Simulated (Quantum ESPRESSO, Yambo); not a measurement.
SnS2 (1T monolayer), treated twice.

The cell holds 3 atoms: 1 Sn and 2 S. Cell: a = 3.705 Å, b = 3.705 Å, c = 15.000 Å, α = 90.0°, β = 90.0°, γ = 120.0°. Vacuum lies along c.

```xyz
3
Lattice="3.7050 0.0000 0.0000 -1.8525 3.2086 0.0000 0.0000 0.0000 15.0000" Properties=species:S:1:pos:R:3
Sn    0.0000    0.0000    7.5000
S     0.0000    2.1391    8.9803
S     1.8525    1.0695    6.0197
```

The structure was relaxed with PBE. The runs that relaxed it are not among those shown.

The first (Yambo, G0W0 on PBE, norm-conserving files, 6×6×1 mesh, 234 bands, screening to 176.9 eV, Godby-Needs plasmon pole) moved the gap on the mesh from 1.56 eV to 3.08 eV.

Q: What gap does the second give (Yambo, one-shot Hartree-Fock on PBE, norm-conserving files, 6×6×1 mesh, 234 bands, static)?

7.46 eV, that is +4.38 eV from the first. Without screening, exchange opens the gap far too much.

The many-body steps are scalar-relativistic: spin-orbit coupling is not in them.

Measured cost of this study's runs, whether or not they are used above (SnS2, 3 atoms, cutoff 84 Ry), all on 4 MPI ranks of Arm Neoverse V1, shared host:

| program | run | level | k-mesh | bands | wall time |
| --- | --- | --- | --- | --- | --- |
| Quantum ESPRESSO's pw.x | SCF | PBE | 9×9×1 | – | 29 s |
| Quantum ESPRESSO's pw.x | states at fixed density | PBE | 6×6×1 | 484 | 4.9 min |

Each time is that of one step. Some steps read the files of earlier runs, which need not all be listed here.

[Paths, hosts, dates, memory and timing lines, banners, echoed tables and standing remarks are left out of the program output.]

[Logs are printed without paths, hosts, clocks, repeated set-up lines and the standing remarks that a program may print on its own settings, such as how far it seeks lower states.]

[Runs of the session that timed out or met a known fault of the program may be left out.]

[Hosts, paths, dates, database ids (printed as entryN), source tags and the programs' standing remarks are cut or masked in the printed files.]

[This study's Quantum ESPRESSO runs used version 7.5.]
